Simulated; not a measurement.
**1T-BiTeBr bilayer (AA) in a perpendicular field**

What dipole does a perpendicular field induce in the 1T-BiTeBr bilayer (AA), and does the gap follow? A positive field points along +c.

Main program and level: unnamed code; plane-wave DFT, r2SCAN-D4, built-in PAW, in the first sound run; inputs show where later runs differ.

Most raw output is cut from this account.

## Step 1: Set-up

The cell holds 6 atoms: 2 Br, 2 Bi and 2 Te. Its edges and angles: a = 4.296 Å, b = 4.296 Å, c = 49.972 Å, α = 90.0°, β = 90.0°, γ = 120.0°. Regions: layer 1: 1T-BiTeBr, 3 atoms (1 Br, 1 Bi and 1 Te); layer 2: 1T-BiTeBr, 3 atoms (1 Br, 1 Bi and 1 Te). Vacuum lies along c.

## Step 2: Relaxation

The starting cell is a guess, so the in-plane lattice and the atoms are relaxed first, with the slab cut off from its images along the normal.

File input.yaml:

```yaml
crystal:
  lattice:
    - [4.2965, 0.0, 0.0]
    - [-2.14825, 3.7208781474, 0.0]
    - [0.0, 0.0, 49.9716461998]
  atoms:
    - { symbol: Br, position: [0.6666666667, 0.3333333333, 0.4052297961] }
    - { symbol: Bi, position: [0.0, 0.0, 0.4345289257] }
    - { symbol: Te, position: [0.3333333333, 0.6666666667, 0.4674815596] }
    - { symbol: Br, position: [0.6666666667, 0.3333333333, 0.5325184404] }
    - { symbol: Bi, position: [0.0, 0.0, 0.5618175701] }
    - { symbol: Te, position: [0.3333333333, 0.6666666667, 0.5947702039] }
  periodic: [true, true, false]
kpoints:
  mp_grid: { grid: [12, 12, 1] }
hamiltonian:
  xc: r2scan
  dispersion: d4
scf:
  occupations: { method: fermi_dirac, width: 0.05 }
  convergence: { dr2_threshold: 1.0e-09 }
relax:
  f_tol: 0.004
  max_steps: 90
  cell: {}
output:
  write_potential: true
  write_density: true
  volumetric_format: npy
```

Run with:

```console
$ dft run input.yaml --threads 4 --pin off --max-ram 12288MiB --backend cpu --events-out ev --progress --plain --runs-dir out
```

Wall time 3.9 min (4 threads of Intel Xeon Platinum 8488C (Sapphire Rapids), shared host); peak memory 2.8 GiB; 15 min of CPU time.

Relaxation path:

```
step  energy less that of the first step (eV)  largest force component (eV/Å)  volume (Å³)
   1                                   0.0000                          1.6607       798.88
   2                                  -0.6001                          0.3281       811.47
   3                                  -0.6417                          0.0660       805.76
   4                                  -0.6432                          0.1398       801.32
   5                                  -0.6452                          0.0103       800.92
   6                                  -0.6453                          0.0026       800.16
  7*                                  -0.6453                          0.0026       800.16
```

Relaxation steps marked * repeat the geometry before them on a plane-wave basis chosen anew for their cell, so energy and pressure can jump there.

The run keeps the 6 symmetry operations that it works with, so distortions that break them were not tested.

```
cell as run  before  after  change
      a (Å)   4.296  4.300  +0.1 %
      b (Å)   4.296  4.300  +0.1 %
```

The atoms that moved most (Å, along periodic axes as changes of fractional coordinates times the final cell, across vacuum about the mean position):

```
atom     dx     dy      dz  length
 Br1  0.000  0.000  -0.459   0.459
 Te6  0.000  0.000   0.371   0.371
 Bi5  0.000  0.000   0.278   0.278
 Bi2  0.000  0.000  -0.105   0.105
 Br4  0.000  0.000  -0.075   0.075
 Te3  0.000  0.000  -0.010   0.010
```

The relaxed structure:

```xyz
6
Lattice="4.2999 0.0000 0.0000 -2.1500 3.7238 0.0000 0.0000 0.0000 49.9716" Properties=species:S:1:pos:R:3
Br    2.1500    1.2413   19.7911
Bi    0.0000    0.0000   21.6090
Te    0.0000    2.4826   23.3510
Br    2.1500    1.2413   26.5358
Bi    0.0000    0.0000   28.3525
Te    0.0000    2.4826   30.0930
```

The lattice constant a goes from 4.296 to 4.300 Å.

## Step 3: Atoms held, field 0

A sawtooth potential applies the field, turning back in the middle of the vacuum. With the dipole correction the typed value is the field outside the slab. The induced dipole is small, so the SCF threshold is tight.

The cell differs from the one that the last finished run ended in (c 49.972 → 28.302 Å).

File input.yaml:

```yaml
crystal:
  lattice:
    - [4.2999215467, 0.0, 0.0]
    - [-2.1499607733, 3.7238412937, 0.0]
    - [0.0, 0.0, 28.3019087641]
  atoms:
    - { symbol: Br, position: [0.6666666667, 0.3333333333, 0.3179997531] }
    - { symbol: Bi, position: [0.0, 0.0, 0.3822326397] }
    - { symbol: Te, position: [0.3333333333, 0.6666666667, 0.4437810466] }
    - { symbol: Br, position: [0.6666666667, 0.3333333333, 0.5563097598] }
    - { symbol: Bi, position: [0.0, 0.0, 0.6204997576] }
    - { symbol: Te, position: [0.3333333333, 0.6666666667, 0.6820002469] }
kpoints:
  mp_grid: { grid: [12, 12, 1] }
  band_path:
    path: [[0, 0, 0], [0.5, 0, 0], [0.33333333, 0.33333333, 0], [0, 0, 0]]
    npoints: 16
hamiltonian:
  xc: r2scan
  dispersion: d4
scf:
  occupations: { method: fermi_dirac, width: 0.02585 }
  convergence: { dr2_threshold: 1.0e-10 }
efield:
  axis: 3
  dipole_correction: true
  ramp_position: 0.97
  ramp_width: 0.06
  amplitude: 0
output:
  dos: { projected: true, e_range: [-6, 5] }
  bader: true
  write_potential: true
  write_density: true
  volumetric_format: npy
  elf: true
```

It took 44 s on 4 threads; peak memory 2.1 GiB.

This step gave:

| Quantity | Value |
| --- | --- |
| gap on the k-mesh | 1.177 eV |
| dipole along the normal | 0.1422 e·Å |
| gap along the path | 1.177 eV |
| smallest direct gap along the path | 1.388 eV |
| step between the vacuum levels | -1.608 eV |
| ionisation energy, upper face | 5.163 eV |
| electron affinity, upper face | 3.986 eV |
| ionisation energy, lower face | 6.771 eV |
| gap, the smaller of path and mesh | 1.177 eV |

Running mean over a fixed 2.8 Å (it still follows the layers) of the planar mean; the ramp of the sawtooth is left out. The electron's electrostatic potential energy less the Fermi level by z:

```
z (Å)  electron's electrostatic potential energy less the Fermi level (eV)
    4                                                                 6.15
    5                                                                 6.15
    6                                                                 6.13
    7                                                                 5.59
    8                                                                 2.02
    9                                                                -1.10
   10                                                                -5.63
   11                                                                -5.08
   12                                                                -3.31
   13                                                                 1.09
   14                                                                 2.24
   15                                                               0.0928
   16                                                                -3.26
   17                                                                -6.52
   18                                                                -5.65
   19                                                                -2.91
   20                                                                 1.13
   21                                                                 3.02
   22                                                                 4.41
   23                                                                 4.54
   24                                                                 4.55
   25                                                                 4.55
```

The density of states has structure finer than the step of the table below, so its rows give means over 0.25 eV, whole bins alone (the curve runs from -6 to 2.55 eV). Peaks (eV: height): -2.770: 13.5, -2.550: 19.2, -2.030: 16.0, -1.890: 11.7, -1.840: 12.4, -1.640: 13.6, 2.190: 14.9.

Table of density of states by energy, zero at the Fermi level of the run, which the smearing sets inside the gap; means over each step:

energy (eV), density of states (states/eV a cell) and a bar:
```
    -5.75        0.0 
    -5.50        0.0 
    -5.25        2.2 #######
    -5.00        2.5 ########
    -4.75        2.0 #######
    -4.50        4.1 #############
    -4.25        5.8 ###################
    -4.00        6.4 #####################
    -3.75        5.0 ################
    -3.50        5.1 #################
    -3.25        6.5 #####################
    -3.00        4.4 ##############
    -2.75        7.3 ########################
    -2.50        7.8 ##########################
    -2.25        4.3 ##############
    -2.00        6.6 ######################
    -1.75        9.1 ##############################
    -1.50        7.0 #######################
    -1.25        3.8 ############
    -1.00        4.1 ##############
    -0.75        2.5 ########
    -0.50        0.1 
    -0.25        0.0 
     0.00        0.0 
     0.25        0.0 
     0.50        0.0 
     0.75        0.2 #
     1.00        0.7 ##
     1.25        1.9 ######
     1.50        3.6 ############
     1.75        4.6 ###############
     2.00        3.5 ###########
     2.25        6.8 #######################
```

Projected DOS per atom over height of the atomic layer and energy from the Fermi level. Layers: Br Bi Te Br Bi Te from below.

Values in states/eV, 22 rows by 6 columns, each cell a mean:
```
0.29 1.72 0.73 0.34 1.92 1.09
0.14 0.77 0.30 0.34 1.92 0.97
0.03 0.19 0.06 0.31 1.93 0.82
0.01 0.05 0.01 0.14 0.86 0.33
0.00 0.00 0.00 0.02 0.16 0.05
0.00 0.00 0.00 0.00 0.00 0.00
0.00 0.00 0.00 0.00 0.00 0.00
0.00 0.00 0.00 0.00 0.00 0.00
0.49 0.39 1.18 0.03 0.01 0.03
1.09 0.62 2.13 0.09 0.03 0.10
1.94 0.39 2.69 0.59 0.36 1.13
1.76 0.17 1.69 1.00 0.55 1.86
0.95 0.13 0.18 1.21 0.44 2.15
1.79 0.45 0.34 2.19 0.28 2.53
2.24 0.95 0.68 0.78 0.14 0.45
1.60 0.93 0.64 1.47 0.37 0.26
0.91 0.71 0.54 2.10 0.82 0.55
0.81 0.85 0.68 1.96 0.95 0.63
0.21 0.23 0.20 1.18 0.81 0.53
0.00 0.01 0.03 0.89 0.83 0.57
0.00 0.00 0.01 0.29 0.29 0.19
0.00 0.00 0.00 0.00 0.00 0.00
```
Columns: height of the atomic layer (Å) from 9 to 19.3 (not evenly spaced); rows upwards: energy from the Fermi level (eV) from -5.96 to 2.5.

Electronic bands along the path, in eV, zero at the Fermi level of the run, which the smearing sets inside the gap:

```
  point  band 35  band 36  band 37  band 38  band 39  band 40  band 41  band 42
      Γ    -1.74    -0.95    -0.95    -0.83     0.56     1.34     1.37     1.37
halfway    -1.78    -1.68    -1.28    -0.86     1.13     2.02     2.04     2.46
      M    -2.34    -1.86    -1.51    -1.41     1.41     2.27     2.36     2.48
halfway    -2.08    -1.88    -1.63    -1.15     1.98     2.16     2.65     2.92
      K    -1.99    -1.95    -1.64    -1.09     1.79     2.71     2.79     2.88
halfway    -1.79    -1.60    -1.52    -0.75     1.62     1.86     2.46     2.50
      Γ    -1.74    -0.95    -0.95    -0.83     0.56     1.34     1.37     1.37
```

ELF in the ca plane at fractional y = 0.000, with atoms of Bi within 0.2 Å of it. It is the smooth field of the valence electrons, not physical close to the nuclei.

Values, 6 rows by 16 columns, each cell a mean:
```
0.00 0.00 0.00 0.00 0.00 0.00 0.02 0.16 0.39 0.30 0.24 0.08 0.01 0.02 0.25 0.34
0.00 0.00 0.00 0.00 0.00 0.05 0.30 0.31 0.28 0.35 0.46 0.43 0.06 0.27 0.27 0.31
0.00 0.00 0.00 0.00 0.01 0.16 0.61 0.70 0.21 0.26 0.62 0.65 0.12 0.58 0.63 0.13
0.00 0.00 0.00 0.00 0.01 0.13 0.57 0.64 0.19 0.27 0.61 0.63 0.10 0.53 0.55 0.15
0.00 0.00 0.00 0.00 0.00 0.03 0.18 0.21 0.34 0.38 0.38 0.32 0.04 0.17 0.21 0.38
0.00 0.00 0.00 0.00 0.00 0.00 0.01 0.18 0.35 0.27 0.23 0.05 0.01 0.02 0.28 0.31
```
Columns run along c (16.0 Å, from fractional 0.07 to 0.63 of the cell), rows up along a (4.3 Å). Atoms in or near the plane, at fractional coordinates: Bi at (0.38, 0.00), Bi at (0.62, 0.00).

Electrostatic potential energy in the ca plane at fractional y = 0.000, with atoms of Bi within 0.2 Å of it. With pseudopotentials it is smooth inside the atoms' cores, unlike the true potential.

Values in eV, 6 rows by 16 columns, each cell a mean:
```
  6   6   6   6   6   6   5   2 -35 -50  -3   4   5   5  -2 -47
  6   6   6   6   6   6   5   3  -4  -8   1   3   5   4   2  -7
  6   6   6   6   6   6   5   3   3   2   0   1   5   3   2   2
  6   6   6   6   6   6   5   3   2   1   0   2   5   4   2   2
  6   6   6   6   6   6   5   3 -10 -17   0   4   5   5   1 -16
  6   6   6   6   6   6   5   1 -42 -57  -5   4   5   5  -3 -54
```
Columns run along c (16.0 Å, from fractional 0.07 to 0.63 of the cell; values clipped at the 3rd and 97th percentile), rows up along a (4.3 Å). Atoms in or near the plane, at fractional coordinates: Bi at (0.38, 0.00), Bi at (0.62, 0.00).

Valence density in the ca plane at fractional y = 0.000, with atoms of Bi within 0.2 Å of it. It is the smooth field of the valence electrons, not physical close to the nuclei.

Ten steps, logarithmic in the rise over the least value, from '0' (0.0 e/Å³) to '9' (7.5 e/Å³), each cell a mean:
```
00000000000000012479986311000000001368998521
00000000000000012357764211000000001246775321
00000000000000111234433221110000111223443222
00000000000001222222222222210001122222222222
00000000000012232211112233211011222211112233
00000000000012232211112333221011233211112233
00000000000011222211122232211001222211112223
00000000000001112223332222110000112222332222
00000000000000111345653221100000011235654321
00000000000000012478985311000000001357987421
00000000000000012589996311000000001369998521
```
Columns run along c (16.0 Å, from fractional 0.13 to 0.70 of the cell), rows up along a (4.3 Å). Atoms in or near the plane, at fractional coordinates: Bi at (0.38, 0.00), Bi at (0.62, 0.00).

The gap is 1.18 eV, with the valence edge 5.16 eV and the conduction edge 3.99 eV under the upper vacuum level. Spin-orbit coupling, left out in this run, matters for the bands of elements this heavy.

## Step 4: Atoms held, field 0.03 V/Å

input.yaml, as its differences from that of step 3:

```diff
@@ -28,6 +28,4 @@
   ramp_width: 0.06
-  amplitude: 0
+  amplitude: 0.03
 output:
-  dos: { projected: true, e_range: [-6, 5] }
-  bader: true
   write_potential: true
@@ -35,2 +33 @@
   volumetric_format: npy
-  elf: true
```

The job ended after 35 s (4 threads; peak memory 1.9 GiB).

The dipole is 0.172 e·Å, 0.0294 e·Å from its value without field, and the gap 1.208 eV.

## Step 5: Atoms held, field -0.03 V/Å

input.yaml, as its differences from that of step 4:

```diff
@@ -28,3 +28,3 @@
   ramp_width: 0.06
-  amplitude: 0.03
+  amplitude: -0.03
 output:
```

The job ended after 34 s (4 threads; peak memory 1.9 GiB; 2.2 min of CPU time).

The dipole is 0.113 e·Å, -0.0294 e·Å from its value without field, and the gap 1.146 eV.

## Step 6: Single point, field 0.15 V/Å

input.yaml, as its differences from that of step 5:

```diff
@@ -26,5 +26,5 @@
   dipole_correction: true
-  ramp_position: 0.97
-  ramp_width: 0.06
-  amplitude: -0.03
+  ramp_position: 0.9675
+  ramp_width: 0.0714
+  amplitude: 0.15
 output:
```

Elapsed: 35 s, on 4 threads; peak memory 1.9 GiB; 2.3 min of CPU time.

The dipole is 0.289 e·Å, 0.147 e·Å from its value without field, and the gap 1.335 eV.

## Step 7: Atoms held, field 0.25 V/Å

input.yaml, as its differences from that of step 6:

```diff
@@ -28,3 +28,3 @@
   ramp_width: 0.0714
-  amplitude: 0.15
+  amplitude: 0.25
 output:
```

It took 34 s on 4 threads; peak memory 1.9 GiB; 2.2 min of CPU time.

The dipole is 0.386 e·Å, 0.244 e·Å from its value without field, and the gap 1.440 eV.

## Step 8: Single point, field -0.25 V/Å

input.yaml, as its differences from that of step 7:

```diff
@@ -28,4 +28,6 @@
   ramp_width: 0.0714
-  amplitude: 0.25
+  amplitude: -0.25
 output:
+  dos: { projected: true, e_range: [-6, 5] }
+  bader: true
   write_potential: true
@@ -33 +35,2 @@
   volumetric_format: npy
+  elf: true
```

Run time: 42 s. Hardware: 4 threads; peak memory 2.1 GiB; 2.7 min of CPU time.

The dipole is -0.103 e·Å, -0.246 e·Å from its value without field, and the gap 0.922 eV.

## Step 9: Response, atoms held

This step: plane-wave DFT, r2SCAN-D4, built-in PAW; response to a field along the normal, atoms held.

The dipoles give the slope, and the difference of two potentials shows where the field is screened.

Numbers from this step:

```
equivalent conductor thickness p/(ε₀AE) : 11.06 Å
distance between the outer atoms        : 10.30 Å
```

The dipole of the cell by applied field:

```
applied field (V/Å)  dipole of the cell (e·Å)
             -0.250                    -0.103
             -0.030                     0.113
              0.000                     0.142
              0.030                     0.172
              0.150                     0.289
              0.250                     0.386
```

Local field over the applied field, running mean. From the potentials at -0.03 and 0.03 V/Å; running mean over 2.5 Å. Local field over applied field against z:

z (Å), local field over applied field and a bar:
```
      4.5      1.000 ##############################
      5.0      0.999 ##############################
      5.5      0.995 ##############################
      6.0      0.982 #############################
      6.5      0.945 ############################
      7.0      0.860 ##########################
      7.5      0.724 #####################
      8.0      0.563 ################
      8.5      0.395 ###########
      9.0      0.249 #######
      9.5      0.151 ####
     10.0      0.097 ##
     10.5      0.062 #
     11.0      0.041 
     11.5      0.033 
     12.0      0.045 
     12.5      0.097 ##
     13.0      0.193 #####
     13.5      0.293 ########
     14.0      0.353 ##########
     14.5      0.363 ##########
     15.0      0.324 #########
     15.5      0.245 #######
     16.0      0.162 ####
     16.5      0.105 ##
     17.0      0.067 #
     17.5      0.041 
     18.0      0.030 
     18.5      0.034 
     19.0      0.070 #
     19.5      0.170 ####
     20.0      0.323 #########
     20.5      0.498 ##############
     21.0      0.671 ####################
     21.5      0.820 ########################
     22.0      0.919 ############################
     22.5      0.969 #############################
     23.0      0.989 ##############################
     23.5      0.996 ##############################
     24.0      0.999 ##############################
```

Electrons, planar mean, per unit field. The induced electron density by z:

z (Å), induced electron density (e/Å³ per V/Å) and a bar from the least value:
```
      4.5    0.00000 ###############
      5.0    0.00001 ###############
      5.5    0.00002 ###############
      6.0    0.00007 ###############
      6.5    0.00025 ################
      7.0    0.00077 ##################
      7.5    0.00196 ########################
      8.0    0.00328 ##############################
      8.5    0.00224 #########################
      9.0    0.00105 ####################
      9.5    0.00055 #################
     10.0   -0.00010 ##############
     10.5    0.00004 ###############
     11.0    0.00084 ###################
     11.5    0.00031 ################
     12.0   -0.00033 #############
     12.5   -0.00081 ###########
     13.0   -0.00139 #########
     13.5   -0.00220 #####
     14.0   -0.00133 #########
     14.5    0.00093 ###################
     15.0    0.00213 #########################
     15.5    0.00121 ####################
     16.0    0.00062 ##################
     16.5    0.00013 ################
     17.0   -0.00010 ##############
     17.5    0.00049 #################
     18.0    0.00069 ##################
     18.5   -0.00027 ##############
     19.0   -0.00047 #############
     19.5   -0.00125 #########
     20.0   -0.00213 #####
     20.5   -0.00324 
     21.0   -0.00226 #####
     21.5   -0.00106 ##########
     22.0   -0.00041 #############
     22.5   -0.00014 ##############
     23.0   -0.00005 ###############
     23.5   -0.00001 ###############
     24.0    0.00000 ###############
```

The smaller of the gaps on the path and on the k-mesh, counted as 0 under 0.03 eV. Table of gap by applied field:

```
applied field (V/Å)  gap (eV)
             -0.250     0.921
             -0.030      1.15
              0.000      1.18
              0.030      1.21
              0.150      1.33
              0.250      1.44
```

By hand: between -0.03 and 0.03 V/Å the dipole changes by 0.05875 e·Å, a slope of 0.9791 e·Å²/V. A perfect conductor of thickness t has p = ε₀AEt, so t = 180.95 × 0.9791 / 16.012 = 11.06 Å (e/ε₀ = 180.95 V·Å, A in Å²).

The induced dipole is that of a conductor 11.06 Å thick.

(Part 1 of 2 ends here.)

[Logs are printed without paths, hosts, clocks, repeated set-up lines and the standing remarks that a program may print on its own settings, such as how far it seeks lower states.]

[Hosts, paths, dates, database ids (printed as entryN), source tags and the programs' standing remarks are cut or masked in the printed files.]

[Maps of the electrostatic potential energy from the program leave out the sawtooth potential of an applied field or a dipole correction, so their vacuum need not be flat; planar profiles and work functions include it.]
